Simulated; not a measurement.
# SiC/AlN/Hf: a contact from a semiconductor to a metal, part 5 of 5

Aim: where the metal's Fermi level sits in the semiconductor's gap in SiC/AlN/Hf, and what the stack passes. The semiconductor is SiC zinc blende(111), undoped, with its far face capped by hydrogen, and the metal is Hf hcp(0001), with AlN zinc blende(111) between them (whole bilayers). After relaxation the nearest pair at the metal is Hf–Al at 3.23 Å, at a slant. The common net has a side of 3.097 Å, which strains the semiconductor by +0.0 %, the layer between by -0.5 % and the metal by -3.2 %, against typed lattice constants near PBE's. The first steps treat the bulk crystals alone.

PBE DFT, plane waves, PAW files (the session's first sound run).

So far. Step 7 (The contact's transmission, atomic planes in the …): The semiconductor's channels close between -1.40 and +0.05 eV. In the worse lead the potential repeats within 43 meV, which the program flags as too much for a lead, so a field runs through the lead, as a polar stacking gives, or the lead is short.

**9. The first cell with another functional, cutoff 500 eV**

This step: r2SCAN DFT, plane waves, PAW files; ballistic transmission by layer matching between semi-infinite leads.

System of this step: SiC/AlN/Hf. The cell holds 37 atoms: 10 C, 10 Si, 2 N, 2 Al, 12 Hf and 1 H. Its edges and angles: a = 3.097 Å, b = 3.097 Å, c = 88.769 Å, α = 90.0°, β = 90.0°, γ = 120.0°. Regions: left electrode, 20 atoms (10 C and 10 Si); barrier, 4 atoms (2 N and 2 Al); right electrode, 12 atoms (12 Hf). Vacuum lies along c.

r2SCAN opens the gap somewhat, so the first cell is run again with it to see how the barriers share the change.

Input file input.yaml:

```yaml
crystal:
  lattice:
    - [3.097, 0.0, 0.0]
    - [-1.5485, 2.6820806755, 0.0]
    - [0.0, 0.0, 88.768913552]
  atoms:
    - { symbol: C, position: [0.66666667, 0.33333333, 0.170104594] }
    - { symbol: Si, position: [0.0, 0.0, 0.1772254352] }
    - { symbol: C, position: [0.0, 0.0, 0.1985906071] }
    - { symbol: Si, position: [0.33333333, 0.66666667, 0.2057114482] }
    - { symbol: C, position: [0.33333333, 0.66666667, 0.2270766201] }
    - { symbol: Si, position: [0.66666667, 0.33333333, 0.2341974613] }
    - { symbol: C, position: [0.66666667, 0.33333333, 0.2555626332] }
    - { symbol: Si, position: [0.0, 0.0, 0.2626834744] }
    - { symbol: C, position: [0.0, 0.0, 0.2840486462] }
    - { symbol: Si, position: [0.33333333, 0.66666667, 0.2911694874] }
    - { symbol: C, position: [0.33333333, 0.66666667, 0.3125346593] }
    - { symbol: Si, position: [0.66666667, 0.33333333, 0.3196555005] }
    - { symbol: C, position: [0.66666667, 0.33333333, 0.3410206724] }
    - { symbol: Si, position: [0.0, 0.0, 0.3481415135] }
    - { symbol: C, position: [0.0, 0.0, 0.3695066854] }
    - { symbol: Si, position: [0.33333333, 0.66666667, 0.3766275266] }
    - { symbol: C, position: [0.33333333, 0.66666667, 0.3979926985] }
    - { symbol: Si, position: [0.66666667, 0.33333333, 0.4051135397] }
    - { symbol: C, position: [0.66666667, 0.33333333, 0.4266238458] }
    - { symbol: Si, position: [0.0, 0.0, 0.4333523128] }
    - { symbol: "N", position: [0.0, 0.0, 0.4536379017] }
    - { symbol: Al, position: [0.33333333, 0.66666667, 0.4614820342] }
    - { symbol: "N", position: [0.33333333, 0.66666667, 0.4824044707] }
    - { symbol: Al, position: [0.66666667, 0.33333333, 0.4907671769] }
    - { symbol: Hf, position: [0.0, 0.0, 0.5211137625] }
    - { symbol: Hf, position: [0.33333333, 0.66666667, 0.5492272153] }
    - { symbol: Hf, position: [0.0, 0.0, 0.5787379875] }
    - { symbol: Hf, position: [0.33333333, 0.66666667, 0.6080212257] }
    - { symbol: Hf, position: [0.0, 0.0, 0.6373044639] }
    - { symbol: Hf, position: [0.33333333, 0.66666667, 0.6665877022] }
    - { symbol: Hf, position: [0.0, 0.0, 0.6958709404] }
    - { symbol: Hf, position: [0.33333333, 0.66666667, 0.7251541786] }
    - { symbol: Hf, position: [0.0, 0.0, 0.7544374168] }
    - { symbol: Hf, position: [0.33333333, 0.66666667, 0.783720655] }
    - { symbol: Hf, position: [0.0, 0.0, 0.8130038932] }
    - { symbol: Hf, position: [0.33333333, 0.66666667, 0.8422871314] }
    - { symbol: H, position: [0.66666667, 0.33333333, 0.1577128686] }
kpoints:
  mp_grid: { grid: [12, 12, 1] }
scf:
  occupations: { method: fermi_dirac, width: 0.1 }
  max_iter: 150
hamiltonian:
  xc: r2scan
efield:
  axis: 3
  dipole_correction: true
output:
  transmission:
    kmesh: [18, 18]
    e_range: [-2.5, 2.5]
    de: 0.05
    leads: [[8, 10], [30, 32]]
  dos: { projected: true, e_range: [-6, 5], de: 0.05 }
  write_potential: true
  write_density: true
  volumetric_format: npy
```

On the command line:

```sh
$ dft run input.yaml --threads 4 --pin off --max-ram 12288MiB --backend cpu --events-out ev --progress --plain --runs-dir out
```

Numbers of over 12 decimals in the logs are rounded to 6 here.

The log of the run:

```text
[...]
Crystal: 37 atoms, lattice volume = 737.350 Å³
Basis set: ecut = 500 eV, 18863 PW (Γ), exchange–correlation on 96×96×2592 points (64 copies of the dense FFT grid, shifted against one another)
Bands: 246, of which v1, the nominal top of the filled ones, is band 205 counted from 1 (204 counted from 0)
Symmetry: 6 space group operations
[...]
k-points: 19 of 144 (time reversal used)
[...]
SCF iter   1: F=—  HF=-199581.222398 eV  |F-HF|=—  |Δ(HF+E_count)|=         —  Δρ=1.30e-2  dr2=5.41e2  dr2_τ=2.00e0  ethr=1.77e-3  p=-0.019 e·Å  D=-4.72e-3 V/Å  ΔV_dip=0.42 eV  dr2_dipole=3.58e2  V_vac-E_F(+/−)=4.67/4.25 eV  ⟨swp⟩=7.1  Hψ=20991  notcnv=0  defer=114
[...]
SCF iter  24: F=-199580.660285 eV  HF=-199580.660285 eV  |F-HF|=1.11e-9  |Δ(HF+E_count)|=   3.06e-9  Δρ=2.98e-7  dr2=6.73e-9  dr2_τ=2.88e-11  ethr=1.48e-11  p=-0.083 e·Å  D=-2.05e-2 V/Å  ΔV_dip=1.82 eV  dr2_dipole=1.54e-9  V_vac-E_F(+/−)=4.53/2.71 eV  ⟨swp⟩=1.8  Hψ=10405  notcnv=0
SCF 1 converged in 24 iterations: F = -199580.660285 eV  dr2 = 6.73e-9
[...]
transmission: 208 of 2035 steps passed
transmission: 412 of 2035 steps passed
[...]
transmission: 2035 of 2035 steps passed
[...]
SCF converged after 24 iterations
an eigenvalue changed by more than its tolerance at an iteration that met the thresholds in force, so the SCF went on 1 time: the last check found none over its tolerance
Free energy (F): -199580.660285 eV
[...]
Internal energy: -199580.303398 eV  (E = F + TS)
E sigma→0 (E₀):  -199580.481842 eV
Entropy (-TS):   -0.356887 eV (-9.646 meV/atom)
Fermi energy:    9.890918 eV
Dipole field:    D = -0.020495 V/Å  (p = -0.083513 e·Å, saw-weighted, corrected)
Work function:   Φ+ = 4.5296 eV   Φ− = 2.7103 eV
[...]
--- Band table (eV; the first three rows and the last of 19) ---
  k-point 0: bands = [... 201 lower, 10.4276, 10.6667, 10.8375, 10.9277, 11.2875, 11.2875, 11.2945, 11.2945, ... 37 higher]
  k-point 1: bands = [... 201 lower, 10.4375, 10.6283, 10.6819, 10.6979, 10.9914, 11.0214, 11.0919, 11.1402, ... 37 higher]
  k-point 2: bands = [... 201 lower, 10.0833, 10.1144, 10.1936, 10.3105, 10.4426, 10.4921, 10.6431, 10.8181, ... 37 higher]
  k-point 18: bands = [... 201 lower, 8.5898, 8.6400, 8.9187, 9.6856, 9.6925, 9.7565, 9.7704, 9.8724, ... 37 higher]
--- Transmission ---
  basis      : 85 plane waves across, 55 finite elements along
  points     : 37, standing for a mesh of 18 x 18
[...]
channels       : 0.000000e0 a spin
[...]
slowest decay  : 0.0194 /Å at (0.5000, 0.0000)
[...]
channels       : 6.111111e-1 a spin
[...]
slowest decay  : 0.0527 /Å at (0.2222, 0.0000)
  junction   : crystal 0 to crystal 1, 26.48 to 58.57 Å
    transmission   : 0.000000e0 a spin
[...]
```

The job ended after 15 min (4 threads of Arm Neoverse V1, shared host; peak memory 8.3 GiB; 59 min of CPU time).

Numbers from this step:

* free energy: -199580.6603 eV
* Fermi energy: 9.891 eV
* channels of the upper lead: 0.6111
* potential step in the lower lead: 44.4 meV
* potential step in the upper lead: 8.3 meV
* work function, upper face: 4.530 eV
* work function, lower face: 2.710 eV
* dipole moment: -0.08351 e·Å
* dipole field: -0.02049 V/Å

One spin. The transmission, zone mean by energy, zero at the Fermi level:

energy (eV), transmission, zone mean and a bar:
```
   -2.400      0.001 
   -2.200      0.000 
   -2.000      0.000 
   -1.800      0.000 
   -1.600      0.000 
   -1.400      0.000 
   -1.200      0.000 
   -1.000      0.000 
   -0.800      0.000 
   -0.600      0.000 
   -0.400      0.000 
   -0.200      0.000 
    0.000      0.000 
    0.200      0.000 
    0.400      0.000 
    0.600      0.000 
    0.800      0.046 ###########
    1.000      0.115 ############################
    1.050      0.123 ##############################
    1.200      0.125 ##############################
    1.400      0.021 #####
    1.600      0.031 #######
    1.800      0.045 ###########
    2.000      0.051 ############
    2.200      0.040 ##########
    2.400      0.032 ########
```

One spin. The open channels, zone mean by energy, zero at the Fermi level:

| energy (eV) | lower lead | upper lead |
| --- | --- | --- |
| -2.400 | 0.583 | 0.602 |
| -2.200 | 0.435 | 0.639 |
| -2.000 | 0.287 | 0.497 |
| -1.800 | 0.0648 | 0.515 |
| -1.600 | 0 | 0.701 |
| -1.400 | 0 | 0.948 |
| -1.200 | 0 | 1.19 |
| -1.000 | 0 | 1.44 |
| -0.800 | 0 | 1.25 |
| -0.600 | 0 | 0.611 |
| -0.400 | 0 | 0.574 |
| -0.200 | 0 | 0.463 |
| 0.000 | 0 | 0.611 |
| 0.200 | 0.0278 | 0.886 |
| 0.400 | 0.0648 | 1.26 |
| 0.600 | 0.120 | 1.41 |
| 0.800 | 0.176 | 1.23 |
| 1.000 | 0.213 | 1.10 |
| 1.200 | 0.306 | 0.787 |
| 1.400 | 0.343 | 0.633 |
| 1.600 | 0.361 | 0.627 |
| 1.800 | 0.472 | 0.849 |
| 2.000 | 0.528 | 0.923 |
| 2.200 | 0.602 | 0.929 |
| 2.400 | 0.639 | 1.15 |

Projected DOS an atom over height of the atomic layer and energy from the Fermi level. Layers: H C Si C Si C Si C Si C Si C Si C Si C Si C Si C Si N Al N Al Hf Hf Hf Hf Hf Hf Hf Hf Hf Hf Hf Hf; projections on atoms miss part of the total, and the computed bands can run out at the top of the range; a column is the mean of 3 neighbouring layers, the last of those left over.

Ten even steps from '0' (0.00 states/eV) to '9' (1.71 states/eV), each cell a mean:
```
0000000012222
1111111123335
1121212123336
1011111124346
0000001123336
0000000045565
0000000045553
0000000045665
0000000068889
0000000046669
0000000023339
0000000057776
0000000036677
0000000054443
1111000034443
1212110034444
2323231223343
1323232323332
1323232212211
1323232411111
1322232411110
1212122300000
```
Columns: height of the atomic layer (Å) from 14.9 to 74.8 (not evenly spaced); rows upwards: energy from the Fermi level (eV) from -6 to 5.

The semiconductor's channels close between -1.75 and +0.05 eV. In the worse lead the potential repeats within 44 meV, which the program flags as too much for a lead, so a field runs through the lead, as a polar stacking gives, or the lead is short.

**10. The same cell, other settings**

This step: PBE DFT, plane waves, PAW files; ballistic transmission by layer matching between semi-infinite leads; changed: scf.mixing.algorithm = "anderson", scf.mixing.beta = 0.9, scf.mixing.ndim = 2, accuracy = "medium".

This run repeats an earlier one, its twin (the mis run, 4 atomic planes between the electrodes), with four settings changed (scf.mixing.algorithm, scf.mixing.beta, scf.mixing.ndim, accuracy; files written aside). It is meant to test how the run responds to these settings. Where the input is shown as a difference, that is against the step before, not the twin.

Changes to input.yaml since step 9:

```diff
@@ -48,4 +48,5 @@
   max_iter: 150
+  mixing: { algorithm: anderson, beta: 0.9, ndim: 2 }
 hamiltonian:
-  xc: r2scan
+  xc: pbe
 efield:
@@ -63 +64,2 @@
   volumetric_format: npy
+accuracy: medium
```

The log of the run:

```text
Engine: dft, aarch64-unknown-linux-gnu
Pseudopotentials: kind: paw
Pseudopotential: C, paw, valence charge 4, recommended cutoff 420 eV (normal), C.paw
Pseudopotential: Si, paw, valence charge 4, recommended cutoff 420 eV (normal), Si.paw
Pseudopotential: N, paw, valence charge 5, recommended cutoff 420 eV (normal), N.paw
Pseudopotential: Al, paw, valence charge 3, recommended cutoff 420 eV (normal), Al.paw
Pseudopotential: Hf, paw, valence charge 26, recommended cutoff 420 eV (normal), Hf.paw
Pseudopotential: H, paw, valence charge 1, recommended cutoff 420 eV (normal), H.paw
Functional definition: PBE
  parameter kappa = 0.804
  parameter beta = 0.066725
  exchange = pbe_x(kappa = kappa, mu = beta*pi^2/3)
  correlation = pbe_c(beta = beta)
Crystal: 37 atoms, lattice volume = 737.350 Å³
Basis set: ecut = 420 eV, 14337 PW (Γ)
Bands: 246, of which v1, the nominal top of the filled ones, is band 205 counted from 1 (204 counted from 0)
Symmetry: 6 space group operations
Space group: P3m1 (ITA 156), of the structure as read, at distance tolerance 9.0e-5 Å
k-points: 19 of 144 (time reversal used)
Non-local potential: C, projectors of the file, l = 0: 2, l = 1: 2, l = 2: 1
Non-local potential: Si, projectors of the file, l = 0: 2, l = 1: 2, l = 2: 2
Non-local potential: N, projectors of the file, l = 0: 2, l = 1: 2, l = 2: 1
Non-local potential: Al, projectors of the file, l = 0: 2, l = 1: 2, l = 2: 1
Non-local potential: Hf, projectors of the file, l = 0: 3, l = 1: 2, l = 2: 2, l = 3: 3
Non-local potential: H, projectors of the file, l = 0: 2, l = 1: 1
PAW form: soft (Blöchl's): semilocal exchange-correlation on the pseudo side does not see the compensation charge
PAW one-centre angular grid: C, 110 points (default); XC on 64 Gauss nodes
PAW one-centre angular grid: Si, 110 points (default); XC on 64 Gauss nodes
PAW one-centre angular grid: N, 110 points (default); XC on 64 Gauss nodes
PAW one-centre angular grid: Al, 110 points (default); XC on 64 Gauss nodes
PAW one-centre angular grid: Hf, 590 points (default); XC on 64 Gauss nodes
PAW one-centre angular grid: H, 110 points (default); XC on 64 Gauss nodes
Initial density: superposition of atomic densities (neutral atoms: chi_scale 0, normalization atom), corrected by the library's trained network
Initial wavefunctions: pseudopotential atomic-orbital guess
Functional: x = pbe(κ = 0.804, μ = 0.219515), c = pbe(β = 0.066725)
SCF iter   1: F=—  HF=-199391.685334 eV  |F-HF|=—  |Δ(HF+E_count)|=         —  Δρ=1.35e-2  dr2=6.94e2  ethr=1.77e-3  p=-0.019 e·Å  D=-4.72e-3 V/Å  ΔV_dip=0.42 eV  dr2_dipole=4.82e2  V_vac-E_F(+/−)=4.56/4.14 eV  ⟨swp⟩=7.3  Hψ=20762  notcnv=0  defer=111
[...]
SCF iter   9: F=—  HF=-199390.445620 eV  |F-HF|=—  |Δ(HF+E_count)|=   5.79e-1  Δρ=2.20e-3  dr2=2.42e-1  ethr=8.05e-4  p=0.000 e·Å  D=4.77e-5 V/Å  ΔV_dip=-0.00 eV  dr2_dipole=2.43e-1  V_vac-E_F(+/−)=4.44/4.44 eV  ⟨swp⟩=4.5  Hψ=11534  notcnv=0  defer=181  κ⁻¹=1.0e0(r=1)
SCF iter  10: F=—  HF=-199390.586164 eV  |F-HF|=—  |Δ(HF+E_count)|=   1.41e-1  Δρ=4.66e-3  dr2=8.56e-1  ethr=5.92e-5  p=-0.078 e·Å  D=-1.91e-2 V/Å  ΔV_dip=1.70 eV  dr2_dipole=6.92e-3  V_vac-E_F(+/−)=4.43/2.73 eV  ⟨swp⟩=5.2  Hψ=14036  notcnv=0  defer=188  κ⁻¹=1.0e0(r=1)
[...]
iteration 53: the SCF's residuals had fallen too slowly under its mixing. It goes on by minimising its free energy, and can end on another state than longer mixing would; under `scf.algorithm: density_mixing` no SCF does so, but by `scf.convergence.dm_fallback`
[...]
SCF iter  56: F=—  HF=-199390.410813 eV  |F-HF|=—  |Δ(HF+E_count)|=   6.36e-3  Δρ=9.49e-5  dr2=8.51e-3  ethr=2.44e-7  p=-0.072 e·Å  D=-1.77e-2 V/Å  ΔV_dip=1.57 eV  dr2_dipole=3.11e-4  V_vac-E_F(+/−)=4.43/2.86 eV  ⟨swp⟩=10.1  Hψ=16032  notcnv=0
SCF iter  57: F=—  HF=-199390.410704 eV  |F-HF|=—  |Δ(HF+E_count)|=   1.09e-4  Δρ=2.65e-5  dr2=2.64e-4  ethr=2.44e-7  p=-0.071 e·Å  D=-1.75e-2 V/Å  ΔV_dip=1.55 eV  dr2_dipole=1.74e-5  V_vac-E_F(+/−)=4.43/2.88 eV  ⟨swp⟩=6.7  Hψ=12761  notcnv=0
SCF iter  58: F=—  HF=-199390.410696 eV  |F-HF|=—  |Δ(HF+E_count)|=   7.36e-6  Δρ=7.65e-6  dr2=1.99e-5  ethr=6.45e-8  p=-0.071 e·Å  D=-1.75e-2 V/Å  ΔV_dip=1.55 eV  dr2_dipole=6.69e-7  V_vac-E_F(+/−)=4.43/2.87 eV  ⟨swp⟩=5.2  Hψ=10974  notcnv=0
SCF iter  59: F=—  HF=-199390.410696 eV  |F-HF|=—  |Δ(HF+E_count)|=   4.53e-7  Δρ=2.40e-6  dr2=2.03e-6  ethr=4.87e-9  p=-0.071 e·Å  D=-1.75e-2 V/Å  ΔV_dip=1.55 eV  dr2_dipole=8.55e-8  V_vac-E_F(+/−)=4.43/2.88 eV  ⟨swp⟩=1.8  Hψ=10104  notcnv=0
SCF iter  60: F=—  HF=-199390.410696 eV  |F-HF|=—  |Δ(HF+E_count)|=   4.92e-9  Δρ=2.34e-6  dr2=1.79e-6  ethr=4.96e-10  p=-0.071 e·Å  D=-1.75e-2 V/Å  ΔV_dip=1.55 eV  dr2_dipole=1.48e-7  V_vac-E_F(+/−)=4.43/2.88 eV  ⟨swp⟩=2.6  Hψ=10616  notcnv=0
SCF iter  61: F=—  HF=-199390.410696 eV  |F-HF|=—  |Δ(HF+E_count)|=   4.68e-8  Δρ=1.04e-6  dr2=3.89e-7  ethr=4.39e-10  p=-0.071 e·Å  D=-1.75e-2 V/Å  ΔV_dip=1.55 eV  dr2_dipole=1.17e-8  V_vac-E_F(+/−)=4.43/2.88 eV  ⟨swp⟩=1.3  Hψ=9659  notcnv=0
SCF iter  62: F=—  HF=-199390.410696 eV  |F-HF|=—  |Δ(HF+E_count)|=   3.73e-9  Δρ=8.31e-7  dr2=2.23e-7  ethr=9.52e-11  p=-0.071 e·Å  D=-1.75e-2 V/Å  ΔV_dip=1.55 eV  dr2_dipole=1.84e-8  V_vac-E_F(+/−)=4.43/2.88 eV  ⟨swp⟩=2.1  Hψ=10254  notcnv=0
SCF iter  63: F=—  HF=-199390.410696 eV  |F-HF|=—  |Δ(HF+E_count)|=   6.00e-9  Δρ=3.58e-7  dr2=4.58e-8  ethr=2.44e-11  p=-0.071 e·Å  D=-1.75e-2 V/Å  ΔV_dip=1.55 eV  dr2_dipole=1.56e-9  V_vac-E_F(+/−)=4.43/2.88 eV  ⟨swp⟩=1.1  Hψ=9514  notcnv=0
SCF iter  64: F=-199390.410696 eV  HF=-199390.410696 eV  |F-HF|=3.01e-8  |Δ(HF+E_count)|=  2.91e-10  Δρ=2.92e-7  dr2=2.72e-8  ethr=1.12e-11  p=-0.071 e·Å  D=-1.75e-2 V/Å  ΔV_dip=1.55 eV  dr2_dipole=2.06e-9  V_vac-E_F(+/−)=4.43/2.88 eV  ⟨swp⟩=1.5  Hψ=9831  notcnv=0
SCF iter  65: F=-199390.410696 eV  HF=-199390.410696 eV  |F-HF|=3.06e-8  |Δ(HF+E_count)|=   1.16e-9  Δρ=2.92e-7  dr2=2.71e-8  ethr=6.65e-12  p=-0.071 e·Å  D=-1.75e-2 V/Å  ΔV_dip=1.55 eV  dr2_dipole=2.17e-9  V_vac-E_F(+/−)=4.43/2.88 eV  ⟨swp⟩=1.0  Hψ=9541  notcnv=0
SCF 1 converged in 65 iterations: F = -199390.410696 eV  dr2 = 2.71e-8
[...]
```

Wall time 74 min (4 threads); peak memory 9.3 GiB.

The run was cut off at the time limit after its SCF cycle had converged; no result of it is taken.

**11. What came out**

| Property | Result |
| --- | --- |
| valence edge of the semiconductor lead against the Fermi level, 4 planes | -1.40 eV |
| conduction edge of the semiconductor lead against the Fermi level, 4 planes | +0.05 eV |
| valence edge of the semiconductor lead against the Fermi level, 6 planes | -1.40 eV |
| conduction edge of the semiconductor lead against the Fermi level, 6 planes | +0.05 eV |
| valence edge of the semiconductor lead against the Fermi level, 8 planes | -1.40 eV |
| conduction edge of the semiconductor lead against the Fermi level, 8 planes | +0.05 eV |
| valence edge of the semiconductor lead against the Fermi level, r2SCAN | -1.75 eV |
| conduction edge of the semiconductor lead against the Fermi level, r2SCAN | +0.05 eV |

**Reading.** The metal's Fermi level lies in the gap of the semiconductor, 0.05 eV under the first conduction channel and 1.40 eV over the last valence one, as read in the lead, away from the contact; bands can bend on the way there. The edges are read from the typed mesh and energy grid, to 0.05 eV at best; the semiconductor's potential still steps by 43 meV a period, so they depend on where the lead is cut. Adding 4 atomic planes to the layer under the metal moves the conduction edge by +0.00 eV, about one grid step or less. r2SCAN moves the edges to -1.75 and +0.05 eV, 1.80 eV apart on the grid against 1.45 eV. The semiconductor is undoped and only a few nanometres thick, with its far face capped by hydrogen. A semilocal functional narrows gaps, and the two barriers add up to the gap, so their sum is too small. No spin-orbit coupling, phonons, disorder or image charges enter; the interfaces are ordered, one cell wide and lattice-matched by strain. Semilocal gaps are too small, which can bring a band edge of the barrier nearer to the Fermi level than it is.

[Logs are printed without paths, hosts, clocks, repeated set-up lines and the standing remarks that a program may print on its own settings, such as how far it seeks lower states.]

[Hosts, paths, dates, database ids (printed as entryN), source tags and the programs' standing remarks are cut or masked in the printed files.]
